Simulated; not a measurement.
## Band gap of Al5InSb5As (zincblende [001] superlattice) from density functionals to GW

Aim: the gap of Al5InSb5As (zincblende [001] superlattice) at several levels of theory on one structure, with the time that each takes.

Calculated with an electronic-structure code; density functionals, hybrids and G0W0, plane waves, PAW.

## 1. Starting point

The cell holds 12 atoms: 1 In, 1 As, 5 Al and 5 Sb. Cell: a = 4.352 Å, b = 4.340 Å, c = 18.379 Å, α = 90.0°, β = 90.0°, γ = 90.0°. It derives from InAs. Regions: InAs, 2 atoms (1 In and 1 As); AlSb, 10 atoms (5 Al and 5 Sb). The structure's axis is c.

The structure was relaxed with PBEsol. The runs that relaxed it are not among those shown. Spin-orbit coupling is left out unless a step names it.

The logs state that the PAW files were generated under PBE.

## 2. PBEsol on the 6×6×2 mesh

Levels along a band path and on the mesh show where this functional puts the band edges.

This step: DFT, PBEsol, plane waves, PAW; PAW set soft_1.

Contents of input.yaml:

```yaml
crystal:
  lattice:
    - [4.352056183, 0.0, 0.0]
    - [0.0, 4.3397031187, 0.0]
    - [0.0, 0.0, 18.3785229519]
  atoms:
    - { symbol: In, position: [0.0, 0.0, 0.0503056873] }
    - { symbol: As, position: [0.5, 0.0, 0.1330910919] }
    - { symbol: Al, position: [0.5, 0.5, 0.203029881] }
    - { symbol: Sb, position: [0.0, 0.5, 0.2861740372] }
    - { symbol: Al, position: [0.0, 0.0, 0.369987771] }
    - { symbol: Sb, position: [0.5, 0.0, 0.4536652092] }
    - { symbol: Al, position: [0.5, 0.5, 0.5376318396] }
    - { symbol: Sb, position: [0.0, 0.5, 0.6212520614] }
    - { symbol: Al, position: [0.0, 0.0, 0.7052710812] }
    - { symbol: Sb, position: [0.5, 0.0, 0.7889160598] }
    - { symbol: Al, position: [0.5, 0.5, 0.8730585887] }
    - { symbol: Sb, position: [0.0, 0.5, 0.9556344932] }
kpoints:
  mp_grid: { grid: [6, 6, 2] }
  band_path:
    path:
      - [[0.0, 0.0, 0.0], [0.5, 0.0, 0.0], [0.5, 0.5, 0.0], [0.0, 0.5, 0.0], [0.0, 0.0, 0.0], [0.0, 0.0, 0.5], [0.5, 0.0, 0.5], [0.5, 0.5, 0.5], [0.0, 0.5, 0.5], [0.0, 0.0, 0.5]]
      - [[0.5, 0.0, 0.0], [0.5, 0.0, 0.5]]
      - [[0.0, 0.5, 0.0], [0.0, 0.5, 0.5]]
      - [[0.5, 0.5, 0.0], [0.5, 0.5, 0.5]]
    npoints: 10
hamiltonian:
  xc: pbesol
  pseudopotentials: { kind: paw, paw: { folder: soft_1 }, xc_functional: pbe }
scf:
  occupations: { method: fermi_dirac, width: 0.02 }
  n_extra_bands: 8
output:
  eigenvalues: true
  write_density: true
  write_potential: true
  elf: true
  volumetric_format: npy
```

Started as:

```
$ dft run input.yaml --threads 3 --pin off --max-ram 92160MiB --backend cuda --events-out ev --progress --plain --runs-dir out --devices 1 --max-vram 13GiB
```

Numbers of over 12 decimals in the logs are rounded to 6 here.

Log:

```text
scf.n_extra_bands = 8 over 59 filled bands (N_el = 118.0): the run solves 67 bands
GPUs: using 1 of 1 available (devices: 1).
Engine: dft, x86_64-unknown-linux-gnu
Pseudopotentials: kind: paw
Pseudopotential: In, paw, valence charge 13, recommended cutoff 420 eV (normal), soft_1/In.paw
Pseudopotential: As, paw, valence charge 15, recommended cutoff 420 eV (normal), soft_1/As.paw
Pseudopotential: Al, paw, valence charge 3, recommended cutoff 420 eV (normal), soft_1/Al.paw
Pseudopotential: Sb, paw, valence charge 15, recommended cutoff 420 eV (normal), soft_1/Sb.paw
Functional definition: PBEsol
  exchange = pbesol_x
  correlation = pbesol_c
device memory: the entry about to start is reckoned to put 6.2 GiB on a device that reports 51.8 GiB free (of which the cap on the GPU budget leaves the run 13.0 GiB)
GPU FFT provider: cuFFT
GPU libraries: cuBLAS 13.8.2, cuFFT 12.4.0, cuSOLVER 12.3.4
Crystal: 12 atoms, lattice volume = 347.108 Å³
Basis set: ecut = 420 eV, 6789 PW (Γ)
Bands: 67, of which v1, the nominal top of the filled ones, is band 59 counted from 1 (58 counted from 0)
Symmetry: 4 space group operations
Space group: Pmm2 (ITA 25), of the structure as read, at distance tolerance 7.0e-5 Å
k-points: 32 of 72
Non-local potential: In, projectors of the file, l = 0: 2, l = 1: 2, l = 2: 2, l = 3: 1
Non-local potential: As, projectors of the file, l = 0: 2, l = 1: 2, l = 2: 3, l = 3: 1
Non-local potential: Al, projectors of the file, l = 0: 2, l = 1: 2, l = 2: 1
Non-local potential: Sb, projectors of the file, l = 0: 2, l = 1: 2, l = 2: 2, l = 3: 1
PAW form: soft (Blöchl's): semilocal exchange-correlation on the pseudo side does not see the compensation charge
PAW frozen core: In, regenerated for the run's functional, and the local potential with it (the file was generated under x = pbe(κ = 0.804, μ = 0.219515), c = pbe(β = 0.066725))
PAW frozen core: As, regenerated for the run's functional, and the local potential with it (the file was generated under x = pbe(κ = 0.804, μ = 0.219515), c = pbe(β = 0.066725))
PAW frozen core: Al, regenerated for the run's functional, and the local potential with it (the file was generated under x = pbe(κ = 0.804, μ = 0.219515), c = pbe(β = 0.066725))
PAW frozen core: Sb, regenerated for the run's functional, and the local potential with it (the file was generated under x = pbe(κ = 0.804, μ = 0.219515), c = pbe(β = 0.066725))
PAW one-centre angular grid: In, 590 points (default); XC on 64 Gauss nodes
PAW one-centre angular grid: As, 590 points (default); XC on 64 Gauss nodes
PAW one-centre angular grid: Al, 110 points (default); XC on 64 Gauss nodes
PAW one-centre angular grid: Sb, 590 points (default); XC on 64 Gauss nodes
Initial density: superposition of atomic densities (chi_scale 0.1, normalization cell, long waves kept (reshape's long-wave potential 0.26 eV rms))
Initial wavefunctions: pseudopotential atomic-orbital guess
GPU buffer pool allocated for 112500 grid points (all kernels)
GPU transforms: local potential and band sums: pruned to the plane-wave sphere, on 30×30×125
Functional: x = pbesol(κ = 0.804, μ = 0.123457), c = pbesol(β = 0.046)
SCF iter   1: F=—  HF=-45004.303871 eV  |F-HF|=—  |Δ(HF+E_count)|=         —  Δρ=2.78e-2  dr2=3.32e0  ethr=3.10e-3  ⟨swp⟩=7.8  Hψ=8992  notcnv=0
preconditioner: auto → Resta (q_TF=auto, 2.279 Å⁻¹)  ε∞=4.1  [insulator: Δε(μ)=1.037 eV  Ē_g=8.637 eV  σ=0.020 eV  W_gap=1.00  n_scr=76 (ndim 8)  ℏωp=15.2 eV  f_vac=0.000  D(μ)=0.00/eV (n_scr^D=0)  ε∞_Penn≈4.1]
SCF iter   2: F=—  HF=-45003.876670 eV  |F-HF|=—  |Δ(HF+E_count)|=   4.27e-1  Δρ=1.66e-2  dr2=9.86e-1  ethr=2.81e-3  ⟨swp⟩=2.5  Hψ=2707  notcnv=0  defer=65
SCF iter   3: F=—  HF=-45003.712059 eV  |F-HF|=—  |Δ(HF+E_count)|=   1.65e-1  Δρ=4.08e-3  dr2=4.64e-1  ethr=8.35e-4  ⟨swp⟩=3.0  Hψ=2927  notcnv=0  defer=82
SCF iter   4: F=—  HF=-45003.663666 eV  |F-HF|=—  |Δ(HF+E_count)|=   4.84e-2  Δρ=1.15e-3  dr2=7.99e-3  ethr=3.93e-4  ⟨swp⟩=3.0  Hψ=2891  notcnv=0  defer=83
SCF iter   5: F=—  HF=-45003.668575 eV  |F-HF|=—  |Δ(HF+E_count)|=   4.91e-3  Δρ=4.03e-4  dr2=9.30e-4  ethr=6.77e-6  ⟨swp⟩=2.1  Hψ=4227  notcnv=0  defer=83
SCF iter   6: F=—  HF=-45003.669354 eV  |F-HF|=—  |Δ(HF+E_count)|=   7.79e-4  Δρ=1.17e-4  dr2=1.38e-4  ethr=7.88e-7  ⟨swp⟩=2.1  Hψ=3972  notcnv=0  defer=81
SCF iter   7: F=—  HF=-45003.669090 eV  |F-HF|=—  |Δ(HF+E_count)|=   2.64e-4  Δρ=5.02e-5  dr2=1.04e-5  ethr=1.17e-7  ⟨swp⟩=2.0  Hψ=3951  notcnv=0  defer=81
SCF iter   8: F=—  HF=-45003.669589 eV  |F-HF|=—  |Δ(HF+E_count)|=   4.98e-4  Δρ=1.35e-5  dr2=1.47e-6  ethr=8.79e-9  ⟨swp⟩=2.0  Hψ=3993  notcnv=0  defer=81
SCF iter   9: F=—  HF=-45003.669589 eV  |F-HF|=—  |Δ(HF+E_count)|=   6.30e-7  Δρ=4.16e-6  dr2=3.87e-7  ethr=1.25e-9  ⟨swp⟩=2.0  Hψ=2664  notcnv=0  defer=81
SCF iter  10: F=-45003.669589 eV  HF=-45003.669589 eV  |F-HF|=2.78e-9  |Δ(HF+E_count)|=   1.98e-8  Δρ=1.73e-6  dr2=3.97e-8  ethr=8.47e-11  ⟨swp⟩=10.2  Hψ=7007  notcnv=0
SCF 1 converged in 10 iterations: F = -45003.669589 eV  dr2 = 3.97e-8
[...]
device memory: the entry about to start is reckoned to put 5.2 GiB on a device that reports 56.0 GiB free (of which the cap on the GPU budget leaves the run 13.0 GiB)
NSCF: frozen V_eff on 124 k-points
SCF converged after 10 iterations
Free energy (F): -45003.669589 eV
Harris-Foulkes:  -45003.669589 eV  (|F-HF|=2.78e-9)
Internal energy: -45003.669589 eV  (E = F + TS)
E sigma→0 (E₀):  -45003.669589 eV
Fermi energy:    6.854308 eV
--- Per-component energies (eV) ---
  E_band       = -1362.529052
  E_kinetic    = 1247.101757
  E_local      = -14324.810794  (includes V_loc(G=0)·N_el)
  E_nonlocal   = 1953.956341
  E_hartree    = 6370.325016
  E_xc         = -881.988009
  E_vxc        = -754.974205  (∫ρ·V_xc dr)
  E_paw        = -30748.695290  (= ΣΔE_a)
  E_vpaw       = -2224.457328  (= ΣTr[D̂ρ^β])
  E_aug_tail   = 0.000773  (compensation charges beyond the density's cutoff)
  E_ewald      = -8622.516690
  E_core_change = 2.957304  (= ΣΔE_core)
  E_smearing   = -0.000000  (= −TS)
  E_closure    = 0.000000  (closes the sum)
  Σ components = -45003.669589   (vs F -45003.669589, Δ=0.00e0)
--- Band table (eV; the first three rows and the last of 32) ---
  k-point 0: bands = [... 55 lower, 5.7495, 6.2845, 6.3492, 6.4488, 7.2687, 7.5744, 7.6603, 7.7761, ... 4 higher]
  k-point 1: bands = [... 55 lower, 6.0262, 6.0425, 6.1088, 6.2987, 7.4118, 7.5364, 7.8667, 7.9724, ... 4 higher]
  k-point 2: bands = [... 55 lower, 5.6201, 5.7194, 5.8184, 6.2644, 7.7507, 8.0605, 8.1895, 8.3857, ... 4 higher]
  k-point 31: bands = [... 55 lower, 3.9773, 3.9858, 4.0172, 4.0790, 7.9453, 7.9590, 7.9645, 8.0550, ... 4 higher]
```

Wall time 15 s (1 × NVIDIA H100 80GB HBM3 (shared by 6 runs) with 3 threads of AMD EPYC 7R13 (Zen 3), shared host); peak memory 1.3 GiB.

This step gave:

| Property | Result |
| --- | --- |
| filled bands | 59 |
| gap | 0.8199 eV |
| valence top at | Γ |
| conduction bottom at | Γ |
| least direct gap | 0.8199 eV |

Over mesh and path the gap is 0.820 eV, direct, at k = Γ.

## 3. PBEsol+SOC on the 6×6×2 mesh

This run has two-component orbitals with spin-orbit coupling.

This step: DFT, PBEsol with spin-orbit coupling, plane waves, PAW; PAW set soft_1.

input.yaml: that of step 2 with these lines changed.

```diff
@@ -22,18 +22,21 @@
     path:
-      - [[0.0, 0.0, 0.0], [0.5, 0.0, 0.0], [0.5, 0.5, 0.0], [0.0, 0.5, 0.0], [0.0, 0.0, 0.0], [0.0, 0.0, 0.5], [0.5, 0.0, 0.5], [0.5, 0.5, 0.5], [0.0, 0.5, 0.5], [0.0, 0.0, 0.5]]
-      - [[0.5, 0.0, 0.0], [0.5, 0.0, 0.5]]
-      - [[0.0, 0.5, 0.0], [0.0, 0.5, 0.5]]
-      - [[0.5, 0.5, 0.0], [0.5, 0.5, 0.5]]
-    npoints: 10
+      - [0.0, 0.0, 0.0]
+      - [0.5, 0.0, 0.0]
+      - [0.5, 0.5, 0.0]
+      - [0.0, 0.5, 0.0]
+      - [0.0, 0.0, 0.5]
+      - [0.5, 0.0, 0.5]
+      - [0.5, 0.5, 0.5]
+      - [0.0, 0.5, 0.5]
+    npoints: 1
 hamiltonian:
   xc: pbesol
-  pseudopotentials: { kind: paw, paw: { folder: soft_1 }, xc_functional: pbe }
+  pseudopotentials: { kind: paw_fr, paw: { folder: soft_1 }, xc_functional: pbe }
 scf:
   occupations: { method: fermi_dirac, width: 0.02 }
-  n_extra_bands: 8
+  n_extra_bands: 16
+magnetization:
+  noncollinear: true
+  spin_orbit: true
 output:
   eigenvalues: true
-  write_density: true
-  write_potential: true
-  elf: true
-  volumetric_format: npy
```

Log:

```text
[...]
GPUs: using 1 of 1 available (devices: 1).
[...]
non-collinear run that drives no moment, with spin-orbit: no starting moment large enough to seed its density (crystal.atoms[].spin), no starting occupations that ask for one, no magnetisation constraint and no magnetic field, so the semilocal B_xc is pinned to zero
[...]
GPU FFT provider: cuFFT
GPU libraries: cuBLAS 13.8.2, cuFFT 12.4.0, cuSOLVER 12.3.4
Crystal: 12 atoms, lattice volume = 347.108 Å³
Basis set: ecut = 420 eV, 6789 PW (Γ)
Bands: 134, of which v1, the nominal top of the filled ones, is band 118 counted from 1 (117 counted from 0)
Symmetry: 4 space group operations + 4 with time reversal
[...]
k-points: 32 of 72
Projection manifold: j_resolved (fully-relativistic pseudo-atomic orbitals)
[...]
GPU buffer pool allocated for 112500 grid points (all kernels)
[...]
site 7: m = (+0.0000, +0.0000, +0.0000) μB, |m| = 0.0000 μB  (R = 1.10 Å)
  site 8: m = (+0.0000, +0.0000, +0.0000) μB, |m| = 0.0000 μB  (R = 1.10 Å)
  site 9: m = (+0.0000, +0.0000, +0.0000) μB, |m| = 0.0000 μB  (R = 1.10 Å)
  site 10: m = (+0.0000, +0.0000, +0.0000) μB, |m| = 0.0000 μB  (R = 1.09 Å)
  site 11: m = (+0.0000, +0.0000, +0.0000) μB, |m| = 0.0000 μB  (R = 1.09 Å)
Free energy (F): -45017.450977 eV
[...]
Internal energy: -45017.450977 eV  (E = F + TS)
E sigma→0 (E₀):  -45017.450977 eV
Fermi energy:    6.939181 eV
[...]
--- Band table (eV; the first three rows and the last of 32) ---
  k-point 0: bands = [... 114 lower, 6.5072, 6.5072, 6.6162, 6.6162, 7.2734, 7.2734, 7.5756, 7.5756, ... 12 higher]
  k-point 1: bands = [... 114 lower, 6.2383, 6.2383, 6.4025, 6.4025, 7.4142, 7.4142, 7.5376, 7.5376, ... 12 higher]
  k-point 2: bands = [... 114 lower, 5.8530, 5.8610, 6.3095, 6.3335, 7.7434, 7.7567, 8.0557, 8.0605, ... 12 higher]
  k-point 31: bands = [... 114 lower, 4.1123, 4.1123, 4.1358, 4.1358, 7.9398, 7.9398, 7.9518, 7.9518, ... 12 higher]
[key lines of the parts left out:]
SCF converged after 10 iterations
Magnetization: |M| = 0.0000 μB,  M = (+0.0000, +0.0000, +0.0000) μB
```

It took 19 s on 1 × NVIDIA H100 80GB HBM3 (shared by 6 runs) with 3 threads; peak memory 1.3 GiB; 31 s of CPU time.

Numbers from this step:

```
gap                  : 0.6572 eV
valence top at       : Γ
conduction bottom at : Γ
least direct gap     : 0.6572 eV
```

Over mesh and listed points the gap is 0.657 eV, direct, at k = Γ. PBEsol+SOC against PBEsol: 0.657 − 0.820 = −0.163 eV, with the same mesh, set of files (read in its fully relativistic form for the spin-orbit run) and cutoff, and both edges at the same k points. The spin-orbit run sees mesh and listed points alone, so its gap is an upper bound: the coupling can move an edge off these points, the more so as this crystal has no centre of inversion, and the change over the zone, its sign included where it is small, is not known.

## 4. HSE06 on the 4×4×2 mesh

HSE06 mixes in a quarter of exact exchange at short range.

This step: DFT, HSE06, plane waves, PAW; PAW set soft_1.

input.yaml: that of step 3 with these lines changed.

```diff
@@ -19,3 +19,3 @@
 kpoints:
-  mp_grid: { grid: [6, 6, 2] }
+  mp_grid: { grid: [4, 4, 2] }
   band_path:
@@ -32,10 +32,7 @@
 hamiltonian:
-  xc: pbesol
-  pseudopotentials: { kind: paw_fr, paw: { folder: soft_1 }, xc_functional: pbe }
+  xc: hse06
+  pseudopotentials: { kind: paw, paw: { folder: soft_1 } }
 scf:
-  occupations: { method: fermi_dirac, width: 0.02 }
-  n_extra_bands: 16
-magnetization:
-  noncollinear: true
-  spin_orbit: true
+  occupations: { method: fixed }
+  n_extra_bands: 8
 output:
```

Log:

```text
[...]
GPUs: using 1 of 1 available (devices: 1).
[...]
davidson cushion auto → on  (no smearing: the cushion is to keep the highest requested band from converging to the state above it; pin scf.eigensolver.cushion to override)
[...]
GPU FFT provider: cuFFT
GPU libraries: cuBLAS 13.8.2, cuFFT 12.4.0, cuSOLVER 12.3.4
Crystal: 12 atoms, lattice volume = 347.108 Å³
Basis set: ecut = 420 eV, 6789 PW (Γ)
[...]
E sigma→0 (E₀):  -45595.737071 eV
Fermi energy:    6.206074 eV
[...]
--- Band table (eV; the first three rows and the last of 18) ---
  k-point 0: bands = [... 55 lower, 5.4636, 6.0589, 6.0922, 6.2061, 7.7097, 7.9983, 8.0642, 8.1597, ... 4 higher]
  k-point 1: bands = [... 55 lower, 5.7524, 5.7634, 5.8477, 6.0557, 7.7941, 7.9187, 8.2672, 8.3809, ... 4 higher]
  k-point 2: bands = [... 55 lower, 5.3382, 5.3769, 5.4856, 5.8596, 8.1790, 8.4548, 8.6818, 8.8184, ... 4 higher]
  k-point 17: bands = [... 55 lower, 3.5375, 3.5500, 3.5819, 3.6530, 8.3515, 8.3545, 8.3646, 8.4569, ... 4 higher]
[key lines of the parts left out:]
Free energy (F): -45595.737071 eV
```

Wall time 91 s (1 × NVIDIA H100 80GB HBM3 (shared by 6 runs) with 3 threads); peak memory 2.1 GiB.

This step gave:

| Item | Value |
| --- | --- |
| gap | 1.504 eV |
| valence top at | Γ |
| conduction bottom at | Γ |
| least direct gap | 1.504 eV |
| exact-exchange fraction | 0.25 |

Over mesh and listed points the gap is 1.504 eV, direct, at k = Γ. HSE06 against PBEsol: 1.504 − 0.820 = +0.684 eV. The runs also differ in mesh (6×6×2 and 4×4×2), so how much of this comes from the functional alone is not known. The program's warnings for this run: metallic iterate.

(Part 1 of 2 ends here.)

[Paths, hosts, dates, memory and timing lines, banners, echoed tables and standing remarks are left out of the program output.]

[Logs are printed without paths, hosts, clocks, repeated set-up lines and the standing remarks that a program may print on its own settings, such as how far it seeks lower states.]

[Runs of the session that timed out or met a known fault of the program may be left out.]

[Cells called generated may have been cut or substituted from an entry of the Crystallography Open Database or the Materials Project.]

[Hosts, paths, dates, database ids (printed as entryN), source tags and the programs' standing remarks are cut or masked in the printed files.]

[Where an RPA ε∞ is given, it is that of the G0W0 mesh and is not shown converged in it. Names of k-points follow the symmetry that the program found, which can be lower than the space group named. Band edges on a path are those of the sampled points; other points can move an edge, and change direct to indirect where valleys lie close.]

[Hybrid gaps are those of their k-mesh and are not shown converged in it.]
